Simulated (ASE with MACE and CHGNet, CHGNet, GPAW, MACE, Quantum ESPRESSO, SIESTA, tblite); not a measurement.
# Machine-learned potentials runs on random wurtzite alloy of AlN and GaN (72 atoms)

Wanted: machine-learned potentials inputs and outputs for random wurtzite alloy of AlN and GaN (72 atoms), checked against a plane-wave reference.

Program: ASE with MACE and CHGNet. Level of theory: the method is named at each step. Results are calculated unless marked as measured.

## (1) The starting structure

The cell holds 72 atoms: 27 Ga, 36 N and 9 Al. Its edges and angles: a = 9.509 Å, b = 9.509 Å, c = 10.268 Å, α = 90.0°, β = 90.0°, γ = 120.0°. It derives from AlN (wurtzite), repeated 3×3×2. Wurtzite AlN, 3 x 3 x 2 conventional cells, 27 of 36 Al sites given to Ga at random (x = 0.750), lattice by Vegard's rule (a = 3.17 Å, c = 5.134 Å); not relaxed, displaced by a Gaussian of 0.02 Å. Then every atom was moved at random, 0.05 Å r.m.s. a Cartesian component.

The yardstick, on the same geometry:

```
method                                           : Kohn-Sham DFT, PBE, SSSP efficiency 1.3.0 pseudopotentials, plane waves (Quantum ESPRESSO 7.5); sssp-pbe-1.3.0-efficiency, cutoffs 70/560 Ry, Γ point
r.m.s. force component                           : 1.455 eV/Å
longest force                                    : 5.461 eV/Å
pressure                                         : 8.054 GPa
gap (highest filled to lowest empty level) : 2.236 eV
time                                             : 28 min on 1 thread of Intel Xeon Platinum 8488C (Sapphire Rapids), shared host
CPU time                                         : 28 min
```

## (2) MACE MPA-0 medium potential

Method: machine-learned interatomic potential MACE MPA-0 medium, trained on PBE(+U) plane-wave data.

Input file run.py:

```python
import numpy as np
from ase.io import read
import mlip  # loads the published weights by name

atoms = read("structure.xyz")
atoms.calc = mlip.calc("mace-mpa-0-medium")
energy = atoms.get_potential_energy()
forces = atoms.get_forces()
print(f"energy {energy:.6f} eV")
print("forces (eV/A)")
for i, (a, f) in enumerate(zip(atoms, forces)):
    print(f"{i:4d} {a.symbol:2s} {f[0]:10.5f} {f[1]:10.5f} {f[2]:10.5f}")
stress = -atoms.get_stress(voigt=False) * 160.21766
print("stress (GPa, compression positive)")
for row in stress:
    print(" ".join(f"{x:10.4f}" for x in row))
```

Input file structure.xyz:

```xyz
72
Lattice="9.50940 0.00000 0.00000 -4.75470 8.23538 0.00000 0.00000 0.00000 10.26840" Properties=species:S:1:pos:R:3 pbc="T T T"
Ga -0.01612 0.09166 10.24335
N 0.00590 1.85741 0.66375
Al -0.05691 1.81911 2.58076
N 0.05729 0.01128 3.07097
Ga 0.02287 0.07815 5.14252
N -0.04717 1.75397 5.69742
Al -0.04313 1.86935 7.67481
N -4.72974 8.21487 8.22684
Ga 7.87255 2.70203 0.05843
N -1.64223 4.41589 0.61148
Ga -1.59306 4.62095 2.53547
N 7.93345 2.66587 3.13926
Ga -1.53410 2.80028 5.12681
N -1.50410 4.55120 5.74404
Al -1.63923 4.53061 7.68538
N 7.91634 2.74856 8.26011
Ga 6.29479 5.45734 10.26778
N -3.24366 7.38434 0.60594
Al -3.27780 7.41316 2.64298
N 6.32232 5.40406 3.21257
Ga 6.32232 5.40439 5.22487
N -3.23248 7.21576 5.86973
Ga -3.17029 7.32759 7.75839
N -3.11390 5.59075 8.33548
Al 3.25768 0.00568 10.24437
N 3.21860 1.86523 0.58571
Al 3.12859 1.92477 2.55909
N -1.64494 8.20623 3.22613
Ga -1.63994 8.22640 5.16716
N 3.24085 1.84135 5.78706
Ga 3.18484 1.86194 7.61196
N 3.14390 0.01334 8.35550
Ga 1.66167 2.80349 0.14283
N 1.56548 4.51933 0.71252
Al 1.59316 4.55095 2.57644
N 1.59753 2.79715 3.18094
Ga 1.46140 2.70252 5.18226
N 1.60172 4.54173 5.73511
Ga 1.51062 4.52279 7.76096
N 1.60386 2.77219 8.28044
Ga -0.02563 5.48237 10.24858
N -0.02354 7.34044 0.77629
Ga -0.11078 7.35568 2.57511
N 0.02116 5.51746 3.21853
Al 0.00266 5.49777 5.15433
N 0.00347 7.36927 5.84724
Ga 0.08059 7.25578 7.67070
N 0.11278 5.60368 8.33034
Ga 1.66491 8.22286 0.06603
N 6.36545 1.91613 0.53077
Ga 6.31771 1.81878 2.56772
N 1.62535 8.07990 3.18033
Ga 6.38865 0.08557 5.12280
N 6.29998 1.90978 5.71231
Ga 6.37505 1.70283 7.77944
N 6.32846 0.01573 8.34462
[... 12 atom lines left out ...]
Ga 3.28478 5.51976 5.20043
N 3.17771 7.35279 5.69639
Ga 3.14053 7.25282 7.64934
N 3.11110 5.45495 8.32182
```

Command:

```
$ OMP_NUM_THREADS=1 python run.py > output.txt
```

The program printed:

```text
energy -458.443906 eV
forces (eV/A)
   0 Ga    0.31637   -0.69537   -0.66943
   1 N     0.11218    0.52557    0.29034
   2 Al    1.31605    0.09213   -0.63924
   3 N    -2.82802    1.90943    2.28576
   4 Ga    0.12337   -3.54255   -1.19302
   5 N    -0.06998    2.21903    2.20677
   6 Al    1.01647   -0.94493    0.47347
   7 N    -1.94244    1.89485    0.88043
   8 Ga    2.59251   -0.20783   -1.90283
   9 N     0.49217    3.47324    0.03924
  10 Ga    0.36470   -0.48093    0.53532
  11 N     0.02794    0.77715    0.67177
  12 Ga   -1.42537   -1.05485   -0.89925
  13 N    -0.09823    0.91049    1.42737
  14 Al    0.54029    1.14322    0.26691
  15 N     0.67712    0.28948    0.46269
  16 Ga    0.28307    1.11072    0.29282
  17 N     1.96399   -0.62461    1.02033
  18 Al    3.03171   -3.05208   -2.12729
  19 N    -0.74757    1.25525   -0.22022
  20 Ga    1.16292    0.97413   -1.49654
  21 N     0.55997    1.34025   -1.90368
  22 Ga    0.63543    0.84000   -0.12605
  23 N    -0.04962   -3.45973   -0.05653
[...]
64 Ga   -1.47058    1.29353    0.17820
  65 N     1.17400   -1.76657   -1.06981
  66 Ga    3.61940   -2.37924   -0.18794
  67 N    -0.06016   -1.01806   -0.10050
  68 Ga   -2.48019    0.17348   -1.76868
  69 N     0.07405    0.23264    0.67249
  70 Ga    0.55920    0.72768    0.25295
  71 N     0.69806    0.25119    0.00596
stress (GPa, compression positive)
    7.0359    -1.9008    -0.7174
   -1.9008     7.2257    -0.1989
   -0.7174    -0.1989     6.3611
```

Banners, paths, timers and routine set-up lines are dropped from the logs unmarked, and long logs keep their key lines alone; longer cuts are marked.

Numbers from this run, and their distance from the reference:

```yaml
r_m_s_force_component: 1.372 eV/Å
r_m_s_difference_of_force_components: 117.6 meV/Å
longest_difference_of_force_vectors: 542.3 meV/Å
force_difference_over_r_m_s_force: 8.081 %
slope_of_forces_against_the_reference_s: 0.9417
correlation_of_force_components: 0.9982
pressure: 6.874 GPa
pressure_difference: -1.18 GPa
```

Length of the force difference by element (eV/Å):

| element | atoms | mean | most |
| --- | --- | --- | --- |
| Al | 9 | 0.12 | 0.21 |
| Ga | 27 | 0.24 | 0.54 |
| N | 36 | 0.14 | 0.39 |

The surroundings of Ga33, picked at random, nearest first, numbered as they follow in the input and with coordinates relative to it.

```
atom      x      y      z  distance (Å)  bonds     Fx     Fy  Fz (eV/Å)
Ga33   0.00   0.00   0.00          0.00      4  -1.29  -1.74      -2.25
 N34  -0.10   1.72   0.57          1.81      4  -0.06   2.36      -0.19
 N26   1.56  -0.94   0.44          1.87      4  -0.17  -1.62       1.88
  N2  -1.66  -0.95   0.52          1.98      4   0.11   0.53       0.29
 N40  -0.06  -0.03  -2.13          2.13      4  -1.51  -1.71       0.93
Al27   1.47  -0.88   2.42          2.96      4   0.27  -1.61      -0.04
Al35  -0.07   1.75   2.43          3.00      4   0.03   1.66       1.12
 N36  -0.06  -0.01   3.04          3.04      4  -0.75  -1.19      -0.04
Ga65   1.52   2.67  -0.16          3.08      4  -1.47   1.29       0.18
```

Atoms are counted from 1 here, from 0 in the log.

Forces lie 8.1 % from the reference's.

## (3) MACE MP-0b3 medium potential

Method: machine-learned interatomic potential MACE MP-0b3 medium, trained on PBE(+U) plane-wave data.

run.py: that of step 2 with these lines changed.

```diff
@@ -5,3 +5,3 @@
 atoms = read("structure.xyz")
-atoms.calc = mlip.calc("mace-mpa-0-medium")
+atoms.calc = mlip.calc("mace-mp-0b3-medium")
 energy = atoms.get_potential_energy()
```

structure.xyz is that of step 2.

The program printed:

```text
energy -456.321451 eV
forces (eV/A)
   0 Ga    0.28343   -0.60756   -0.46544
   1 N     0.01282    0.38627    0.20616
   2 Al    1.22264    0.04261   -0.48608
   3 N    -2.66643    1.72844    1.98455
   4 Ga    0.11083   -2.85648   -0.94346
   5 N    -0.06598    1.78683    1.90803
   6 Al    0.87890   -0.81832    0.35604
   7 N    -1.52715    1.55923    0.73722
   8 Ga    2.16884   -0.13282   -1.64041
   9 N     0.40852    2.86080   -0.03167
  10 Ga    0.25399   -0.49854    0.58172
  11 N    -0.03677    0.63921    0.49458
  12 Ga   -1.16898   -0.87458   -0.68824
  13 N    -0.07477    0.88946    1.28775
  14 Al    0.49313    0.95268    0.24134
  15 N     0.53612    0.16338    0.32719
  16 Ga    0.22142    1.00495    0.30957
  17 N     1.76250   -0.50022    0.81177
  18 Al    2.86661   -2.74085   -1.76540
  19 N    -0.70671    1.18759   -0.34230
  20 Ga    1.11349    0.81421   -1.33132
  21 N     0.45510    1.09366   -1.56256
  22 Ga    0.41407    0.64886   -0.15137
  23 N    -0.03858   -2.81635   -0.08368
[...]
64 Ga   -1.23956    1.03822    0.20808
  65 N     1.03040   -1.45925   -0.94566
  66 Ga    3.17252   -2.07589   -0.08165
  67 N    -0.09218   -0.89071   -0.15220
  68 Ga   -2.20424    0.07443   -1.52990
  69 N     0.07013    0.11535    0.57179
  70 Ga    0.52038    0.65093    0.31140
  71 N     0.57383    0.16904   -0.01803
stress (GPa, compression positive)
    7.0771    -1.7080    -0.7517
   -1.7080     7.2680    -0.0847
   -0.7517    -0.0847     5.1064
```

Hardware: 1 thread.

Compared with the plane-wave run:

```
r.m.s. force component                  : 1.162 eV/Å
r.m.s. difference of force components   : 309.1 meV/Å
longest difference of force vectors     : 1233 meV/Å
force difference over r.m.s. force      : 21.24 %
slope of forces against the reference's : 0.7966
correlation of force components         : 0.9971
pressure                                : 6.484 GPa
pressure difference                     : -1.57 GPa
```

Against the first run (8.1 %), the force difference from the reference is 21 %.

## (4) CHGNet r2SCAN potential

Method: machine-learned interatomic potential CHGNet r2SCAN, trained on r2SCAN plane-wave data.

run.py: that of step 3 with these lines changed.

```diff
@@ -5,3 +5,3 @@
 atoms = read("structure.xyz")
-atoms.calc = mlip.calc("mace-mp-0b3-medium")
+atoms.calc = mlip.calc("chgnet-r2scan")
 energy = atoms.get_potential_energy()
```

structure.xyz is that of step 3.

The program printed:

```text
CHGNet vr2scan initialized with 412,525 parameters
CHGNet will run on cpu
energy -757.870422 eV
forces (eV/A)
   0 Ga    0.37180   -0.44885   -0.22582
   1 N     0.03334    0.16254    0.20220
   2 Al    0.87721    0.01915   -0.51592
   3 N    -2.25391    1.53789    1.53836
   4 Ga    0.03656   -2.47127   -0.76568
   5 N    -0.06975    1.76055    1.62364
   6 Al    0.58845   -0.59556    0.14426
   7 N    -1.20723    1.30567    0.52128
   8 Ga    1.92112   -0.15719   -1.26878
   9 N     0.31410    2.44686    0.16789
  10 Ga    0.15254   -0.26296    0.30023
  11 N    -0.09788    0.47791    0.38748
  12 Ga   -0.79354   -0.54889   -0.53147
  13 N     0.01574    0.59065    0.97996
  14 Al    0.31071    0.66488    0.13187
  15 N     0.52549    0.22386    0.12969
  16 Ga    0.08400    0.67074    0.19711
  17 N     1.17849   -0.25807    0.65602
  18 Al    2.56934   -2.22925   -1.61725
  19 N    -0.51051    0.77318   -0.21829
  20 Ga    0.84457    0.74929   -0.96122
  21 N     0.40869    0.77705   -1.15307
  22 Ga    0.39528    0.54589   -0.11474
  23 N     0.13486   -2.31708   -0.05974
[...]
64 Ga   -0.97923    0.71477    0.09506
  65 N     0.89028   -1.10390   -0.62415
  66 Ga    2.53973   -1.73881   -0.15285
  67 N     0.07745   -0.75202   -0.12496
  68 Ga   -1.66701    0.17574   -1.23074
  69 N    -0.00034    0.07028    0.40768
  70 Ga    0.36530    0.41627    0.14301
  71 N     0.40920    0.17103    0.04135
stress (GPa, compression positive)
    1.9726    -1.2424    -0.7159
   -1.2424     2.1556    -0.1333
   -0.7159    -0.1333    -0.8042
```

Numbers from this run, and their distance from the reference:

| Item | Value |
| --- | --- |
| r.m.s. force component | 0.937 eV/Å |
| r.m.s. difference of force components | 534.7 meV/Å |
| longest difference of force vectors | 1896 meV/Å |
| force difference over r.m.s. force | 36.75 % |
| slope of forces against the reference's | 0.6399 |
| correlation of force components | 0.9935 |
| pressure | 1.108 GPa |
| pressure difference | -6.946 GPa |

Against the first run (8.1 %), the force difference from the reference is 37 %; this potential was trained at another functional than the reference's, which explains only part of so large a difference.

## (5) Dynamics at 400 K (CHGNet 0.3.0 potential)

Method: machine-learned interatomic potential CHGNet 0.3.0, trained on PBE(+U) plane-wave data.

Input file run.py:

```python
import numpy as np
from ase.io import read
from ase import units
from ase.md.langevin import Langevin
from ase.md.velocitydistribution import MaxwellBoltzmannDistribution
import mlip  # loads the published weights by name

atoms = read("structure.xyz")
atoms.calc = mlip.calc("chgnet-0.3.0")
MaxwellBoltzmannDistribution(atoms, temperature_K=400, rng=np.random.default_rng(874))
dyn = Langevin(atoms, 1.0 * units.fs, temperature_K=400, friction=0.01 / units.fs, trajectory="path.traj", logfile="-", rng=np.random.default_rng(874 + 1000))
dyn.run(300)
print("finished")
```

structure.xyz is that of step 4.

Command:

```
$ OMP_NUM_THREADS=2 python run.py > output.txt
```

The program printed:

```text
CHGNet v0.3.0 initialized with 412,525 parameters
CHGNet will run on cpu
Time[ps]      Etot[eV]     Epot[eV]     Ekin[eV]    T[K]
0.0000        -467.0880    -470.6205       3.5325   379.6
0.0010        -467.0991    -470.6853       3.5862   385.3
0.0020        -467.0788    -470.8286       3.7499   402.9
0.0030        -467.1023    -471.0275       3.9252   421.8
0.0040        -467.0129    -471.2604       4.2475   456.4
0.0050        -467.0536    -471.5042       4.4505   478.2
0.0060        -466.9923    -471.7427       4.7504   510.4
0.0070        -466.9971    -471.9551       4.9581   532.7
0.0080        -467.0612    -472.1346       5.0734   545.1
0.0090        -467.2014    -472.2878       5.0864   546.5
0.0100        -467.2730    -472.4067       5.1336   551.6
0.0110        -467.3395    -472.4912       5.1517   553.5
0.0120        -467.4271    -472.5408       5.1137   549.5
0.0130        -467.3852    -472.5735       5.1884   557.5
0.0140        -467.4430    -472.5840       5.1410   552.4
0.0150        -467.4979    -472.5849       5.0870   546.6
0.0160        -467.4385    -472.5819       5.1434   552.7
0.0170        -467.5996    -472.5664       4.9668   533.7
0.0180        -467.6120    -472.5411       4.9291   529.6
0.0190        -467.5910    -472.5110       4.9200   528.7
0.0200        -467.6417    -472.4608       4.8191   517.8
0.0210        -467.6041    -472.3969       4.7928   515.0
0.0220        -467.7424    -472.3282       4.5857   492.7
0.0230        -467.7585    -472.2541       4.4956   483.0
[...]
0.2930        -468.3092    -472.1011       3.7918   407.4
0.2940        -468.3572    -472.0663       3.7091   398.5
0.2950        -468.4770    -472.0312       3.5541   381.9
0.2960        -468.4207    -471.9848       3.5642   383.0
0.2970        -468.4416    -471.9351       3.4935   375.4
0.2980        -468.5285    -471.8845       3.3559   360.6
0.2990        -468.5788    -471.8302       3.2514   349.4
0.3000        -468.5091    -471.7894       3.2803   352.5
finished
```

The trajectory, sampled:

| time (fs) | T (K) | potential (meV/atom) |
| --- | --- | --- |
| 0.0 | 380 | 0.0 |
| 20.0 | 518 | -25.6 |
| 40.0 | 432 | -20.6 |
| 60.0 | 436 | -24.1 |
| 80.0 | 411 | -26.4 |
| 100.0 | 427 | -23.7 |
| 120.0 | 411 | -30.3 |
| 140.0 | 370 | -26.6 |
| 160.0 | 393 | -27.5 |
| 180.0 | 374 | -28.4 |
| 200.0 | 380 | -30.7 |
| 220.0 | 401 | -35.4 |
| 240.0 | 336 | -26.0 |
| 260.0 | 416 | -33.6 |
| 280.0 | 411 | -25.1 |
| 300.0 | 352 | -16.2 |

Mean square displacement from the first frame to the last: Ga 0.032 Å², N 0.030 Å², Al 0.029 Å².

(Continued in part 2 of 2.)

[Also dropped from logs without a mark: logging warnings of Python, and SIESTA's first energy breakdown and zero terms.]

[Logs are printed without paths, hosts, clocks, repeated set-up lines and the standing remarks that a program may print on its own settings, such as how far it seeks lower states.]

[Hosts, paths, dates, database ids (printed as entryN), source tags and the programs' standing remarks are cut or masked in the printed files.]
